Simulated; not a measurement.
**Na chain started as a zigzag: one chain at several levels of theory**

How many channels does the Na chain started as a zigzag carry, and how sure is the answer?

Program: an electronic-structure code. Level of theory: DFT PBE, plane waves, PAW; relaxation of a chain's period, in the first sound run; inputs show where later runs differ. Results are calculated unless marked as measured.

Most raw output is cut from this account.

## 1. Set-up

The cell holds 2 atoms: 2 Na. Cell: a = 9.000 Å, b = 7.500 Å, c = 5.570 Å, α = 90.0°, β = 90.0°, γ = 90.0°. Vacuum lies along a and b. The structure's axis is c.

Structure file:

```cif
data_structure
_symmetry_space_group_name_H-M 'P 1'
_symmetry_Int_Tables_number 1
_cell_length_a 9.0000
_cell_length_b 7.5000
_cell_length_c 5.5696
_cell_angle_alpha 90.000
_cell_angle_beta 90.000
_cell_angle_gamma 90.000
_cell_volume 375.95
loop_
_atom_site_label
_atom_site_type_symbol
_atom_site_fract_x
_atom_site_fract_y
_atom_site_fract_z
_atom_site_occupancy
Na1 Na 0.41774 0.50000 0.00000 1
Na2 Na 0.58226 0.50000 0.50000 1
```

## 2. Relaxing the period, level PBE, cutoff 420 eV

Band widths follow the bond lengths, so the chain is relaxed first. The atoms and the third cell vector are free; the box across stays fixed as vacuum. Moments are seeded so that a magnetic state can form if it lies lower. A Fermi-Dirac smearing is set since the result may be a metal. The pressure printed is a third of the stress's trace over the whole box, vacuum included; only the stress along the axis is relaxed.

input.yaml

```yaml
crystal:
  lattice:
    - [9.0, 0.0, 0.0]
    - [0.0, 7.5, 0.0]
    - [0.0, 0.0, 5.5696334158]
  atoms:
    - { symbol: Na, position: [0.417738149, 0.5, 0.0], spin: 0.5 }
    - { symbol: Na, position: [0.582261851, 0.5, 0.5], spin: 0.5 }
magnetization:
  spin_polarized: true
kpoints:
  mp_grid: { grid: [1, 1, 15] }
scf:
  occupations: { method: fermi_dirac, width: 0.05 }
hamiltonian:
  xc: pbe
relax:
  cell: { fix: [a, b, alpha, beta, gamma] }
  max_steps: 60
```

Command:

```bash
$ dft run input.yaml --threads 4 --pin off --max-ram 8192MiB --backend cpu --events-out ev --progress --plain --runs-dir out
```

Run time: 11 s. Hardware: 4 threads of Arm Neoverse V2, shared host; peak memory 0.54 GiB.

Step by step:

| step | energy less that of the first step (eV) | largest force component (eV/Å) | pressure (GPa) | volume (Å³) |
| --- | --- | --- | --- | --- |
| 1 | 0.0000 | 0.2030 | -0.07 | 375.95 |
| 2 | -0.0192 | 0.1751 | -0.10 | 374.39 |
| 3 | -0.0657 | 0.0527 | -0.23 | 367.99 |
| 4 | -0.0949 | 0.0051 | -0.30 | 349.19 |
| 5 | -0.1153 | 0.0270 | -0.32 | 331.00 |
| 6 | -0.1290 | 0.0220 | -0.31 | 312.69 |
| 7 | -0.1314 | 0.0015 | -0.28 | 304.32 |
| 8* | -0.1308 | 0.0017 | -0.28 | 304.32 |

Relaxation steps marked * repeat the geometry before them on a plane-wave basis chosen anew for their cell, so energy and pressure can jump there.

Forces are held to the 8 operations that the run works with; a distortion that breaks them can't arise in this run.

| cell as run | before | after | change |
| --- | --- | --- | --- |
| c (Å) | 5.570 | 4.509 | -19.1 % |

The atoms that moved most (Å, along periodic axes as changes of fractional coordinates times the final cell, across vacuum about the mean position):

| atom | dx | dy | dz | length |
| --- | --- | --- | --- | --- |
| Na1 | -0.529 | 0.000 | 0.000 | 0.529 |
| Na2 | 0.529 | 0.000 | 0.000 | 0.529 |

The relaxed structure:

```cif
data_structure
_symmetry_space_group_name_H-M 'P 1'
_symmetry_Int_Tables_number 1
_cell_length_a 9.0000
_cell_length_b 7.5000
_cell_length_c 4.5085
_cell_angle_alpha 90.000
_cell_angle_beta 90.000
_cell_angle_gamma 90.000
_cell_volume 304.32
loop_
_atom_site_label
_atom_site_type_symbol
_atom_site_fract_x
_atom_site_fract_y
_atom_site_fract_z
_atom_site_occupancy
Na1 Na 0.35897 0.50000 0.00000 1
Na2 Na 0.64103 0.50000 0.50000 1
```

This step gave:

```
energy at zero smearing    : -2971.9873 eV
cell length along the wire : 4.509 Å
```

The cell's length comes to 4.509 Å with no moment. That is -19 % against the start, more than a small adjustment.

## 3. Bands of the perfect wire, level PBE, cutoff 420 eV

This step: DFT PBE, plane waves, PAW; channels and complex bands of a perfect chain.

At the relaxed period the Bloch states of the perfect chain are found at each energy: those that move forward count the open channels, and those that decay describe how a disturbance dies away inside the wire itself. An energy step of 0.035 eV is under the 0.039 eV that the program asks for its thermal average at 300 K.

input.yaml

```yaml
crystal:
  lattice:
    - [9.0, 0.0, 0.0]
    - [0.0, 7.5, 0.0]
    - [0.0, 0.0, 4.5085091431]
  atoms:
    - { symbol: Na, position: [0.358966218, 0.5, 0.0] }
    - { symbol: Na, position: [0.641033782, 0.5, 0.5] }
kpoints:
  mp_grid: { grid: [1, 1, 18] }
  band_path: { path: ["Γ", Z], npoints: 60 }
scf:
  occupations: { method: fermi_dirac, width: 0.05 }
hamiltonian:
  xc: pbe
output:
  transmission:
    e_range: [-2, 2]
    de: 0.035
    kmesh: [1, 1]
    reduced_basis: true
    leads: [[0, 0]]
  dos: { projected: true, e_range: [-6, 4] }
  write_potential: true
  write_density: true
  volumetric_format: npy
  elf: true
```

It took 16 s on 4 threads; peak memory 0.54 GiB.

Numbers from this step:

```
energy at zero smearing                                  : -2971.9785 eV
channels at the energy nearest the Fermi level, one spin : 1
conductance of the lead as this run defines it           : 1.000 G₀
band gap                                                 : 0 eV
```

Open channels of the lead, one spin against energy, zero at the Fermi level:

energy (eV), open channels of the lead, one spin and a bar:
```
   -2.000       0.00 
   -1.790       1.00 ########
   -1.615       1.00 ########
   -1.405       1.00 ########
   -1.195       1.00 ########
   -0.985       1.00 ########
   -0.810       1.00 ########
   -0.600       1.00 ########
   -0.390       1.00 ########
   -0.215       1.00 ########
   -0.005       1.00 ########
    0.205       1.00 ########
    0.415       2.00 ###############
    0.590       2.00 ###############
    0.800       2.00 ###############
    1.010       3.00 ######################
    1.185       1.00 ########
    1.395       4.00 ##############################
    1.605       4.00 ##############################
    1.815       4.00 ##############################
```

The slowest values at each energy, most degenerate partners merged, listed up to 1.5 1/Å. Im kz of the slowest decaying states against energy, zero at the Fermi level:

| energy (eV) | decay 1 (Å⁻¹) | decay 2 (Å⁻¹) | decay 3 (Å⁻¹) | decay 4 (Å⁻¹) |
| --- | --- | --- | --- | --- |
| -2.000 | 0.190 | 0.754 | 0.876 | 0.945 |
| -1.790 | 0.718 | 0.843 | 0.914 | 1.02 |
| -1.615 | 0.686 | 0.815 | 0.887 | 0.994 |
| -1.405 | 0.646 | 0.780 | 0.854 | 0.966 |
| -1.195 | 0.604 | 0.743 | 0.820 | 0.938 |
| -0.985 | 0.557 | 0.704 | 0.784 | 0.909 |
| -0.810 | 0.515 | 0.670 | 0.753 | 0.884 |
| -0.600 | 0.460 | 0.626 | 0.714 | 0.853 |
| -0.390 | 0.396 | 0.579 | 0.672 | 0.820 |
| -0.215 | 0.334 | 0.537 | 0.636 | 0.792 |
| -0.005 | 0.239 | 0.482 | 0.589 | 0.757 |
| 0.205 | 0.0457 | 0.419 | 0.538 | 0.720 |
| 0.415 | 0.345 | 0.481 | 0.681 | 0.874 |
| 0.590 | 0.268 | 0.429 | 0.647 | 0.847 |
| 0.800 | 0.122 | 0.356 | 0.604 | 0.812 |
| 1.010 | 0.263 | 0.557 | 0.776 | 0.868 |
| 1.185 | 0.00675 | 0.147 | 0.514 | 0.745 |
| 1.395 | 0.458 | 0.705 | 0.807 | 0.835 |
| 1.605 | 0.394 | 0.663 | 0.772 | 0.802 |
| 1.815 | 0.316 | 0.619 | 0.735 | 0.767 |

The electronic bands at the labelled points (eV, zero at the Fermi level):

| point | band 9 | band 10 | band 11 | band 12 | band 13 |
| --- | --- | --- | --- | --- | --- |
| Γ | -1.86 | 0.21 | 0.86 | 1.26 | 2.20 |
| halfway | -1.39 | 0.67 | 1.30 | 1.71 | 2.26 |
| Z | 0.00 | 0.00 | 2.00 | 2.00 | 2.74 |

Electrostatic potential energy in the ca plane at fractional y = 0.500, with atoms of Na within 0.2 Å of it. With pseudopotentials it is smooth inside the atoms' cores, unlike the true potential.

Ten even steps from '_' (-53 eV) to '@' (1 eV), each cell a mean:
```
@@@@@@@@@@@@@@@@@@@@@@@@@@@@
@@@@@@@@@@@@@@@@@@@@@@@@@@@@
@@@@@@@@@@@@@@@@@@@@@@@@@@@@
@@@@@@@@@@@@@@@@@@@@@@@@@@@@
@@@@@@@@@@@@@@@@@@@@@@@@@@@@
@@@@@@@@@@@@%%%%%%@@@@@@@@@@
@@@@@@@@@@%%****##%%@@@@@@@@
@@@@@@@@%%++..__::##%%@@@@@@
@@@@@@@@%%==______**%%@@@@@@
@@@@@@@@%%**::..==##@@@@@@@@
@@@@@@@@@@%%####%%@@@@@@@@@@
@@@@@@@@@@@@@@@@@@@@@@@@@@@@
%%%%@@@@@@@@@@@@@@@@@@@@@@%%
==**%%@@@@@@@@@@@@@@@@@@##++
__..##@@@@@@@@@@@@@@@@%%++__
__..**%%@@@@@@@@@@@@@@%%==__
::++%%@@@@@@@@@@@@@@@@%%##==
%%%%@@@@@@@@@@@@@@@@@@@@%%%%
@@@@@@@@@@@@@@@@@@@@@@@@@@@@
@@@@@@@@@@@@@@@@@@@@@@@@@@@@
@@@@@@@@@@@@@@@@@@@@@@@@@@@@
@@@@@@@@@@@@@@@@@@@@@@@@@@@@
@@@@@@@@@@@@@@@@@@@@@@@@@@@@
@@@@@@@@@@@@@@@@@@@@@@@@@@@@
```
Columns run along c (4.5 Å; values clipped at the 3rd and 97th percentile), rows up along a (9.0 Å). Atoms in or near the plane, at fractional coordinates: Na at (0.00, 0.36), Na at (0.50, 0.64).

Valence density in the ca plane at fractional y = 0.500, with atoms of Na within 0.2 Å of it. It is the smooth field of the valence electrons, not physical close to the nuclei.

Ten steps, logarithmic in the rise over the least value, from '_' (0 e/Å³) to '@' (18 e/Å³), each cell a mean:
```
____________________________
____________________________
____________________________
____________________________
____________________________
____________________________
__________..--==--..________
________..==%%%%##--________
________..**@@@@%%==________
________..--####**::________
__________..::--::__________
____________________________
....______________________..
**==..__________________::++
@@##--________________..++%%
@@%%==________________..**@@
**++..__________________--**
....______________________..
____________________________
____________________________
____________________________
____________________________
____________________________
____________________________
```
Columns run along c (4.5 Å), rows up along a (9.0 Å). Atoms in or near the plane, at fractional coordinates: Na at (0.00, 0.36), Na at (0.50, 0.64).

ELF in the ca plane at fractional y = 0.500, with atoms of Na within 0.2 Å of it. It is the smooth field of the valence electrons, not physical close to the nuclei.

Ten even steps from '_' (0.03) to '@' (0.91), each cell a mean:
```
::::::::::::::::::::::::::::
::::::----------------::::::
------========--========----
====++==--::....::--========
****++--..__________::==****
####++..______________::**##
%%##==____::==++==..__..++%%
@@%%--__..++++==**==____++@@
@@%%==__..**==::++==____**@@
@@@@**____==**++**::__::%%@@
%%%%%%--____::--..__..**%%%%
::--++**==..______::++**==::
..____--**##**++**##++..____
++==..__--%%@@@@@@##::__::++
==++==__..##@@@@@@==__..++++
--++++____++@@@@%%--__..**==
**++::____++%%@@%%--____==**
::..____::**%%%%##==______::
______..--********++::______
__....--==++++++++++==::..__
------======----========----
======------::::::------====
------::::::::::::::::::----
::::::::::::::::::::::::::::
```
Columns run along c (4.5 Å), rows up along a (9.0 Å). Atoms in or near the plane, at fractional coordinates: Na at (0.00, 0.36), Na at (0.50, 0.64).

By hand: the program gives 1.1482 × 10^14 S/m² over the cell's cross-section of 67.50 Å² = 6.750 × 10^-19 m², so one cell conducts 7.750 × 10^-5 S. Divided by G0 = 2e²/h = 7.748 × 10^-5 S this is 1.00 G0, a resistance of 12.9 kΩ.

At the computed energy nearest the Fermi level there are 1 channel a spin, and the thermal average gives 1.00 G₀.

## 4. Relaxation of atoms and period

This step: DFT LDA, plane waves, PAW; relaxation of a chain's period.

The relaxation is repeated under another functional. LDA has no gradient terms and tends to overbind, so it marks the short end of the likely bond lengths.

input.yaml

```yaml
crystal:
  lattice:
    - [9.0, 0.0, 0.0]
    - [0.0, 7.5, 0.0]
    - [0.0, 0.0, 5.5696334158]
  atoms:
    - { symbol: Na, position: [0.417738149, 0.5, 0.0], spin: 0.5 }
    - { symbol: Na, position: [0.582261851, 0.5, 0.5], spin: 0.5 }
magnetization:
  spin_polarized: true
kpoints:
  mp_grid: { grid: [1, 1, 15] }
scf:
  occupations: { method: fermi_dirac, width: 0.05 }
hamiltonian:
  xc: lda
relax:
  cell: { fix: [a, b, alpha, beta, gamma] }
  max_steps: 60
```

Run time: 7.9 s. Hardware: 4 threads; peak memory 0.49 GiB; 29 s of CPU time.

Step by step:

| step | energy less that of the first step (eV) | largest force component (eV/Å) | pressure (GPa) | volume (Å³) |
| --- | --- | --- | --- | --- |
| 1 | 0.0000 | 0.1375 | -0.14 | 375.95 |
| 2 | -0.0112 | 0.1213 | -0.17 | 373.60 |
| 3 | -0.0505 | 0.0212 | -0.28 | 361.61 |
| 4 | -0.0802 | 0.0068 | -0.31 | 342.81 |
| 5 | -0.1042 | 0.0107 | -0.32 | 324.83 |
| 6 | -0.1206 | 0.0036 | -0.31 | 306.80 |
| 7 | -0.1245 | 0.0021 | -0.29 | 294.58 |
| 8* | -0.1243 | 0.0021 | -0.29 | 294.58 |

Relaxation steps marked * repeat the geometry before them on a plane-wave basis chosen anew for their cell, so energy and pressure can jump there.

Forces are held to the 8 operations that the run works with; a distortion that breaks them can't arise in this run.

| cell as run | before | after | change |
| --- | --- | --- | --- |
| c (Å) | 5.570 | 4.364 | -21.6 % |

The atoms that moved most (Å, along periodic axes as changes of fractional coordinates times the final cell, across vacuum about the mean position):

| atom | dx | dy | dz | length |
| --- | --- | --- | --- | --- |
| Na1 | -0.489 | 0.000 | 0.000 | 0.489 |
| Na2 | 0.489 | 0.000 | 0.000 | 0.489 |

The relaxed structure:

```xyz
2
Lattice="9.0000 0.0000 0.0000 0.0000 7.5000 0.0000 0.0000 0.0000 4.3641" Properties=species:S:1:pos:R:3
Na    3.2710    3.7500    0.0000
Na    5.7290    3.7500    2.1820
```

The cell's length comes to 4.364 Å, -3.2 % against the first run, with no moment. That is -22 % against the start, more than a small adjustment.

## 5. The wire at its relaxed period, level LDA, cutoff 420 eV

This step: DFT LDA, plane waves, PAW; channels and complex bands of a perfect chain.

The channels are counted again under LDA, at the period that it gave.

input.yaml

```yaml
crystal:
  lattice:
    - [9.0, 0.0, 0.0]
    - [0.0, 7.5, 0.0]
    - [0.0, 0.0, 4.364090072]
  atoms:
    - { symbol: Na, position: [0.363444052, 0.5, 0.0] }
    - { symbol: Na, position: [0.636555948, 0.5, 0.5] }
kpoints:
  mp_grid: { grid: [1, 1, 19] }
  band_path: { path: ["Γ", Z], npoints: 60 }
scf:
  occupations: { method: fermi_dirac, width: 0.05 }
hamiltonian:
  xc: lda
output:
  transmission:
    e_range: [-2, 2]
    de: 0.035
    kmesh: [1, 1]
    reduced_basis: true
    leads: [[0, 0]]
  dos: { projected: true, e_range: [-6, 4] }
```

It took 14 s on 4 threads; peak memory 0.52 GiB; 49 s of CPU time.

At the computed energy nearest the Fermi level there are 1 channel a spin, and the thermal average gives 1.00 G₀.

## 6. Relaxation of atoms and period

This step: DFT PBEsol, plane waves, PAW; relaxation of a chain's period.

The relaxation is repeated under another functional. PBEsol weakens PBE's gradient terms and usually lands between LDA and PBE.

input.yaml

```yaml
crystal:
  lattice:
    - [9.0, 0.0, 0.0]
    - [0.0, 7.5, 0.0]
    - [0.0, 0.0, 5.5696334158]
  atoms:
    - { symbol: Na, position: [0.417738149, 0.5, 0.0], spin: 0.5 }
    - { symbol: Na, position: [0.582261851, 0.5, 0.5], spin: 0.5 }
magnetization:
  spin_polarized: true
kpoints:
  mp_grid: { grid: [1, 1, 15] }
scf:
  occupations: { method: fermi_dirac, width: 0.05 }
hamiltonian:
  xc: pbesol
relax:
  cell: { fix: [a, b, alpha, beta, gamma] }
  max_steps: 60
```

Run time: 11 s. Hardware: 4 threads; peak memory 0.54 GiB; 40 s of CPU time.

Relaxation path:

| step | energy less that of the first step (eV) | largest force component (eV/Å) | pressure (GPa) | volume (Å³) |
| --- | --- | --- | --- | --- |
| 1 | 0.0000 | 0.2118 | -0.09 | 375.95 |
| 2 | -0.0217 | 0.1840 | -0.12 | 373.95 |
| 3 | -0.0740 | 0.0630 | -0.25 | 366.78 |
| 4 | -0.1089 | 0.0033 | -0.32 | 347.99 |
| 5 | -0.1330 | 0.0246 | -0.36 | 329.70 |
| 6 | -0.1493 | 0.0257 | -0.35 | 311.38 |
| 7 | -0.1534 | 0.0006 | -0.31 | 300.14 |
| 8* | -0.1530 | 0.0006 | -0.31 | 300.14 |

Relaxation steps marked * repeat the geometry before them on a plane-wave basis chosen anew for their cell, so energy and pressure can jump there.

Forces are held to the 8 operations that the run works with; a distortion that breaks them can't arise in this run.

| cell as run | before | after | change |
| --- | --- | --- | --- |
| c (Å) | 5.570 | 4.446 | -20.2 % |

The atoms that moved most (Å, along periodic axes as changes of fractional coordinates times the final cell, across vacuum about the mean position):

| atom | dx | dy | dz | length |
| --- | --- | --- | --- | --- |
| Na1 | -0.548 | 0.000 | 0.000 | 0.548 |
| Na2 | 0.548 | 0.000 | 0.000 | 0.548 |

The relaxed structure:

```cif
data_structure
_symmetry_space_group_name_H-M 'P 1'
_symmetry_Int_Tables_number 1
_cell_length_a 9.0000
_cell_length_b 7.5000
_cell_length_c 4.4464
_cell_angle_alpha 90.000
_cell_angle_beta 90.000
_cell_angle_gamma 90.000
_cell_volume 300.14
loop_
_atom_site_label
_atom_site_type_symbol
_atom_site_fract_x
_atom_site_fract_y
_atom_site_fract_z
_atom_site_occupancy
Na1 Na 0.35681 0.50000 0.00000 1
Na2 Na 0.64319 0.50000 0.50000 1
```

The cell's length comes to 4.446 Å, -1.4 % against the first run, with no moment. That is -20 % against the start, more than a small adjustment.

## 7. The wire at its relaxed period, level PBEsol, cutoff 420 eV

This step: DFT PBEsol, plane waves, PAW; channels and complex bands of a perfect chain.

The channels are counted again under PBEsol, at the period that it gave.

input.yaml

```yaml
crystal:
  lattice:
    - [9.0, 0.0, 0.0]
    - [0.0, 7.5, 0.0]
    - [0.0, 0.0, 4.4464491489]
  atoms:
    - { symbol: Na, position: [0.356805816, 0.5, 0.0] }
    - { symbol: Na, position: [0.643194184, 0.5, 0.5] }
kpoints:
  mp_grid: { grid: [1, 1, 18] }
  band_path: { path: ["Γ", Z], npoints: 60 }
scf:
  occupations: { method: fermi_dirac, width: 0.05 }
hamiltonian:
  xc: pbesol
output:
  transmission:
    e_range: [-2, 2]
    de: 0.035
    kmesh: [1, 1]
    reduced_basis: true
    leads: [[0, 0]]
  dos: { projected: true, e_range: [-6, 4] }
```

The job ended after 16 s (4 threads; peak memory 0.54 GiB; 54 s of CPU time).

Table of open channels of the lead, one spin by energy, zero at the Fermi level:

| energy (eV) | open channels of the lead, one spin |
| --- | --- |
| -2.00 | 0 |
| -1.90 | 1 |
| -1.79 | 1 |
| -1.69 | 1 |
| -1.58 | 1 |
| -1.48 | 1 |
| -1.37 | 1 |
| -1.23 | 1 |
| -1.12 | 1 |
| -1.02 | 1 |
| -0.92 | 1 |
| -0.81 | 1 |
| -0.70 | 1 |
| -0.60 | 1 |
| -0.49 | 1 |
| -0.39 | 1 |
| -0.28 | 1 |
| -0.18 | 1 |
| -0.07 | 1 |
| -0.01 | 1 |
| 0.07 | 1 |
| 0.17 | 1 |
| 0.28 | 2 |
| 0.38 | 2 |
| 0.48 | 2 |
| 0.59 | 2 |
| 0.69 | 2 |
| 0.80 | 3 |
| 0.91 | 3 |
| 1.01 | 3 |
| 1.11 | 1 |
| 1.22 | 2 |
| 1.36 | 4 |
| 1.47 | 4 |
| 1.57 | 4 |
| 1.68 | 4 |
| 1.78 | 4 |
| 1.89 | 4 |
| 1.99 | 4 |

At the computed energy nearest the Fermi level there are 1 channel a spin, and the thermal average gives 1.00 G₀.

[end of part 1 of 2]

[Logs are printed without paths, hosts, clocks, repeated set-up lines and the standing remarks that a program may print on its own settings, such as how far it seeks lower states.]

[Hosts, paths, dates, database ids (printed as entryN), source tags and the programs' standing remarks are cut or masked in the printed files.]
